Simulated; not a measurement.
The density of states against energy computed for CsW20 (Cs/W(100)).

Method: plane-wave DFT, PBE, built-in PAW. Settings: cutoff 420 eV, 6×6×1 k-mesh, Fermi-Dirac occupations, smearing width 0.1 eV, metal W, face 100, adsorbate Cs, site hollow, 5 layers, coverage 0.25 ML, cell 2x2. Values taken over the cell's volume include its vacuum. The program's warnings: xc potential rough in thin density.

The density of states has structure finer than the step of the table below, so its rows give means over 0.25 eV, whole bins alone (the curve runs from -8 to 1.98 eV). Peaks (eV: height): -3.970: 55.6, -3.910: 39.2, -3.010: 43.8, -2.920: 41.0, -2.410: 45.3, 1.290: 47.2, 1.860: 41.5.

Density of states against energy, zero at the Fermi level; means over each step:

```
energy (eV)  density of states (states/eV a cell)
      -7.75                                  1.36
      -7.50                                  1.27
      -7.25                                  1.38
      -7.00                                  1.89
      -6.75                                  4.26
      -6.50                                  2.38
      -6.25                                  4.51
      -6.00                                  6.80
      -5.75                                  5.98
      -5.50                                  9.67
      -5.25                                  13.4
      -5.00                                  14.6
      -4.75                                  14.9
      -4.50                                  12.7
      -4.25                                  20.9
      -4.00                                  31.7
      -3.75                                  16.2
      -3.50                                  12.5
      -3.25                                  12.8
      -3.00                                  33.6
      -2.75                                  25.9
      -2.50                                  27.6
      -2.25                                  25.3
      -2.00                                  20.4
      -1.75                                  26.9
      -1.50                                  22.1
      -1.25                                  17.9
      -1.00                                  19.1
      -0.75                                  15.4
      -0.50                                  27.2
      -0.25                                  24.0
       0.00                                  20.1
       0.25                                  17.4
       0.50                                  17.5
       0.75                                  19.1
       1.00                                  23.3
       1.25                                  31.4
       1.50                                  26.4
       1.75                                  30.4
```

Question: Read off the main features.

The most distinct maxima of the density of states lie at -3.97, -3.01, -2.41, 1.29 and 1.86 eV, the highest at -3.97 eV. An odd count of 289 valence electrons without spin polarisation leaves states at the Fermi level.

Measured cost of this study's runs, whether or not they are used above (PBE, cutoff 420 eV), all on 4 threads of AMD EPYC 9R45 (Zen 5), shared host:

| run | formula | atoms | k-mesh | wall time |
| --- | --- | --- | --- | --- |
| relaxation of atoms | W | 5 | 12×12×1 | 8.2 s |
| relaxation of atoms and DOS | CsW20 | 21 | 6×6×1 | 2.5 min |

[Logs are printed without paths, hosts, clocks, repeated set-up lines and the standing remarks that a program may print on its own settings, such as how far it seeks lower states.]

[Hosts, paths, dates, database ids (printed as entryN), source tags and the programs' standing remarks are cut or masked in the printed files.]

[Maps of the electrostatic potential energy from the program leave out the sawtooth potential of an applied field or a dipole correction, so their vacuum need not be flat; planar profiles and work functions include it.]
